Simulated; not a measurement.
# Calculated records

### KI (model cell, started as layered BN type): phonons and vibrational spectra

Symmetry: P6_3/mmc, No. 194, hexagonal system. Conventional cell: a = 5.975 Å, b = 5.975 Å, c = 6.950 Å, α = 90.00°, β = 90.00°, γ = 120.00°. Nearest to K lie 5 I at 3.45 to 3.48 Å. Nearest to I lie 5 K at 3.45 to 3.48 Å. Farther neighbours and most contacts between anions are not listed.

- method: DFT PBEsol, scalar-relativistic, plane waves, PAW; PAW set soft_1
- program: unnamed code
- settings of one run: cutoff 420 eV, 6×6×4 k-mesh, 2×2×2 q-mesh, fixed occupations, PAW set soft 1
- cost: 4 runs, 7.2 min in all on 4 threads of Intel Xeon Platinum 8259CL at 2.50GHz (Skylake/Cascade Lake), shared host (the runs of this entry)
- notes: The structure was built from a prototype and need not be the compound’s stable phase. The program’s warnings: phonon interpolation lacks quadrupole term. The program warns that the interpolation holds no quadrupole term, so branches close to Γ can be off in this crystal. Spin-orbit coupling is left out, which can matter for the heavy elements here. The PAW files were made for PBE and serve the other functionals too. The starting cell was built on a prototype and not taken from a measurement, so the phase need not exist. With the macroscopic field of the longitudinal modes the top of the zone-centre spectrum lies at 138 cm⁻¹, against 111 cm⁻¹ without it. These are harmonic frequencies at zero temperature: anharmonic shifts, linewidths and thermal expansion are left out.
- space group after relaxation (within 0.01 Å): P6_3/mmc
- volume per atom: 53.7 Å³
- gap on the k-mesh: 3.80 eV
- highest optical mode at the zone centre (no LO-TO term): 111 cm⁻¹
- top of the zone-centre spectrum with the field: 138 cm⁻¹
- lowest optical zone-centre mode: 29.4 cm⁻¹
- mean high-frequency dielectric constant: 2.44
- mean static dielectric constant: 4.12
- largest Born charge (third of the trace): 1.06 e
- lowest mode on the q mesh (acoustic modes at Γ apart): 8.5 cm⁻¹
- highest frequency on the path or at a solved wavevector: 138 cm⁻¹
- zero-point energy per atom: 13.4 meV
- heat capacity at 300 K: 24.6 J/(mol atoms K)
- vibrational entropy at 300 K: 55.5 J/(mol atoms K)
- Debye temperature (second moment): 149 K
- imaginary modes on the 2×2×2 q mesh: none

The structure is a minimum as far as tested: no mode is imaginary at the 4 irreducible wavevectors of the 2×2×2 mesh, and the softest away from the acoustic zeros lies at 9 cm⁻¹. Without the field, the optical modes at Γ span 29 to 111 cm⁻¹.

[Hosts, paths, dates, database ids (printed as entryN), source tags and the programs' standing remarks are cut or masked in the printed files.]
